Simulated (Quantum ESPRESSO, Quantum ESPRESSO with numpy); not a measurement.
# Strain and the band edges of Ba2SO (invented, CuAu-ordered zincblende type), part 2 of 2

Wanted: volume and shear deformation potentials of Ba2SO (invented, CuAu-ordered zincblende type), with elastic constants from the same runs. The cell was relaxed beforehand at this level; its volume lies 14.4 % under that of the starting entry.

Quantum ESPRESSO 7.5; DFT PBE, scalar-relativistic, plane waves, GBRV ultrasoft pseudopotentials.

So far. Step 2 (Ground state): At this level the gap is 2.15 eV on the k-mesh of the self-consistent run, which can miss the band edges. Step 3 (Effective masses): The refined gap is 2.146 eV, within a few meV of the value on the ground-state mesh. Spin–orbit coupling is left out, and with these heavy atoms it can move the edges and change the masses.

### 13. Strained cell: along z, +1 %

The input, bands.in:

```
&control
  verbosity = 'high'
   calculation = 'bands'
   prefix = 'x'
   outdir = './tmp'
   pseudo_dir = './pseudo'
/
&system
  nbnd = 23
   ibrav = 0
   nat = 4
   ntyp = 3
   ecutwfc = 45.0
   ecutrho = 270.0
   occupations = 'fixed'
/
&electrons
  diago_full_acc = .true.
  diago_thr_init = 1.0d-9
   conv_thr = 1.0d-10
   mixing_beta = 0.7
   electron_maxstep = 100
/
ATOMIC_SPECIES
 O      15.9990  O.upf
 S      32.0600  S.upf
 Ba    137.3270  Ba.upf
CELL_PARAMETERS angstrom
     4.584309580    0.000000000    0.000000000
     0.000000000    4.584309580    0.000000000
     0.000000000    0.000000000    6.536764301
ATOMIC_POSITIONS crystal
 O      0.000000000   0.000000000   0.000000000
 S      0.500000000   0.500000000   0.500000000
 Ba     0.000000000   0.500000000   0.202804587
 Ba     0.500000000   0.000000000   0.797195413
K_POINTS crystal
 2
   0.000000000  0.000000000  0.000000000 1
   0.500000000  0.500000000  0.500000000 1
```

Started as:

```sh
OMP_NUM_THREADS=1 mpirun -n 4 pw.x -nk 4 -in bands.in > bands.out
```

It took 2.5 s on 4 MPI ranks of Arm Neoverse V2, shared host; peak memory 0.16 GiB.

From the highest filled level of the list; bands 1 to 16 are filled. Levels at the listed points:

```csv
k1,k2,k3,band 14 (eV),band 15 (eV),band 16 (eV),band 17 (eV),band 18 (eV),band 19 (eV)
0,0,0,-0.9037,-0.0502,-0.0502,2.127,3.379,4.243
0.5,0.5,0.5,-0.648,-0.4126,0,3.333,3.803,3.889
```

### 14. Ground state of the strained cell: along z, -1 %

The cell differs from the one that the last finished run ended in (c 6.537 → 6.407 Å).

The input, relax.in:

```
&control
   calculation = 'relax'
   prefix = 'x'
   outdir = './tmp'
   pseudo_dir = './pseudo'
   tprnfor = .true.
   tstress = .true.
   forc_conv_thr = 1.5d-04
   etot_conv_thr = 1.0d-06
   nstep = 40
/
&system
   ibrav = 0
   nat = 4
   ntyp = 3
   ecutwfc = 45.0
   ecutrho = 270.0
   occupations = 'fixed'
   nbnd = 18
/
&electrons
   conv_thr = 1.0d-10
   mixing_beta = 0.7
   electron_maxstep = 100
/
&ions
/
ATOMIC_SPECIES
 O      15.9990  O.upf
 S      32.0600  S.upf
 Ba    137.3270  Ba.upf
CELL_PARAMETERS angstrom
     4.584309580    0.000000000    0.000000000
     0.000000000    4.584309580    0.000000000
     0.000000000    0.000000000    6.407323423
ATOMIC_POSITIONS crystal
 O      0.000000000   0.000000000   0.000000000
 S      0.500000000   0.500000000   0.500000000
 Ba     0.000000000   0.500000000   0.201868694
 Ba     0.500000000   0.000000000   0.798131306
K_POINTS automatic
 4 4 4 0 0 0
```

Started as:

```sh
OMP_NUM_THREADS=1 mpirun -n 4 pw.x -nk 4 -in relax.in > relax.out
```

Wall time 70 s (4 MPI ranks); peak memory 0.21 GiB.

### 15. Strained cell: along z, -1 %

bands.in: that of step 13 with these lines changed.

```diff
@@ -30,3 +30,3 @@
      0.000000000    4.584309580    0.000000000
-     0.000000000    0.000000000    6.536764301
+     0.000000000    0.000000000    6.407323423
 ATOMIC_POSITIONS crystal
@@ -34,4 +34,4 @@
  S      0.500000000   0.500000000   0.500000000
- Ba     0.000000000   0.500000000   0.202804587
- Ba     0.500000000   0.000000000   0.797195413
+ Ba     0.000000000   0.500000000   0.201037338
+ Ba     0.500000000   0.000000000   0.798962662
 K_POINTS crystal
```

Started as:

```sh
OMP_NUM_THREADS=1 mpirun -n 4 pw.x -nk 4 -in bands.in > bands.out
```

It took 2.4 s on 4 MPI ranks; peak memory 0.16 GiB; 9.2 s of CPU time.

From the highest filled level of the list; bands 1 to 16 are filled. Levels at the listed points:

```csv
k1,k2,k3,band 14 (eV),band 15 (eV),band 16 (eV),band 17 (eV),band 18 (eV),band 19 (eV)
0,0,0,-0.9444,-0.0645,-0.0645,2.168,3.378,4.29
0.5,0.5,0.5,-0.6798,-0.413,0,3.347,3.793,3.895
```

### 16. Deformation potentials

Levels of different cells share no zero. Differences between bands need none; single edges are taken against the potential at the nuclei and a deep semicore band.

This step: DFT PBE, scalar-relativistic, plane waves, GBRV ultrasoft pseudopotentials (Quantum ESPRESSO with numpy post-processing).

This step gave:

```yaml
modulus_for_uniform_scaling_voigt: 36.8 GPa
conduction_volume_potential: 1.23 eV, from the deepest semicore band
valence_volume_potential: 3.496 eV, from the deepest semicore band
longitudinal_constants: 51, 51, 38 GPa, along x, y and z of the run's Cartesian frame, ions relaxed
effective_acoustic_potentials: 1.23, 3.35 eV, electrons and holes, as the scattering model takes them: the volume part, with a shear part where a uniaxial potential or b and d were obtained; below cubic symmetry the r.m.s. over the strain directions that were run, each counted once
bulk_modulus: 36.5 GPa
volume_deformation_potential_of_the_gap: -2.266 eV, dE_gap/dlnV
pressure_coefficient_of_the_gap: 60.3 meV/GPa
```

Central differences at +-0.01; hydro per unit volume strain; mean over a degenerate set; potential at the nuclei: smooth potential under a Gaussian of 0.2 Å, mean over atoms; neither reference gives absolute potentials. Deformation, by row:

```csv
strain,band,point,kx (Å⁻¹),ky (Å⁻¹),kz (Å⁻¹),"dE/d(strain), from the electrostatic potential at the nuclei (eV)",the same from the deepest semicore band (eV),lowest branch less the mean (eV),highest branch less the mean (eV)
hydro,conduction,Γ,0,0,0,0.321,1.23,-,-
hydro,valence,A,-0.685,-0.685,-0.485,2.587,3.496,-,-
xx,conduction,Γ,0,0,0,0.737,1.712,-,-
xx,valence,A,-0.685,-0.685,-0.485,3.115,4.09,-,-
zz,conduction,Γ,0,0,0,-0.521,0.327,-,-
zz,valence,A,-0.685,-0.685,-0.485,1.533,2.38,-,-
```

One per cent more volume, by uniform scaling, moves the gap of 2.15 eV by -23 meV.

### 17. Outcome

| Quantity | Value |
| --- | --- |
| modulus for uniform scaling (Voigt) | 36.8 GPa |
| conduction volume potential | 1.23 eV, from the deepest semicore band |
| valence volume potential | 3.496 eV, from the deepest semicore band |
| longitudinal constants | 51, 51, 38 GPa, along x, y and z of the run's Cartesian frame, ions relaxed |
| effective acoustic potentials | 1.23, 3.35 eV, electrons and holes, as the scattering model takes them: the volume part, with a shear part where a uniaxial potential or b and d were obtained; below cubic symmetry the r.m.s. over the strain directions that were run, each counted once |
| bulk modulus | 36.5 GPa |
| volume deformation potential of the gap | -2.266 eV, dE_gap/dlnV |
| pressure coefficient of the gap | 60.3 meV/GPa |

What this shows: The gap changes by -2.27 eV per unit of uniform volume strain, and by 60 meV per GPa of hydrostatic pressure. Uniform shrinking of the cell opens the gap. Differences between bands need no reference. Shifts of a single edge depend on the reference, and neither one used here is absolute. Spin–orbit coupling is left out, which can shift and split bands of the heavier elements. The structure was built on a prototype and is not known to exist; its stability against other structures was not tested.

[Launcher and loader lines and one remark on files are left out of these logs.]

[Logs are printed without paths, hosts, clocks, repeated set-up lines and the standing remarks that a program may print on its own settings, such as how far it seeks lower states.]

[Hosts, paths, dates, database ids (printed as entryN), source tags and the programs' standing remarks are cut or masked in the printed files.]
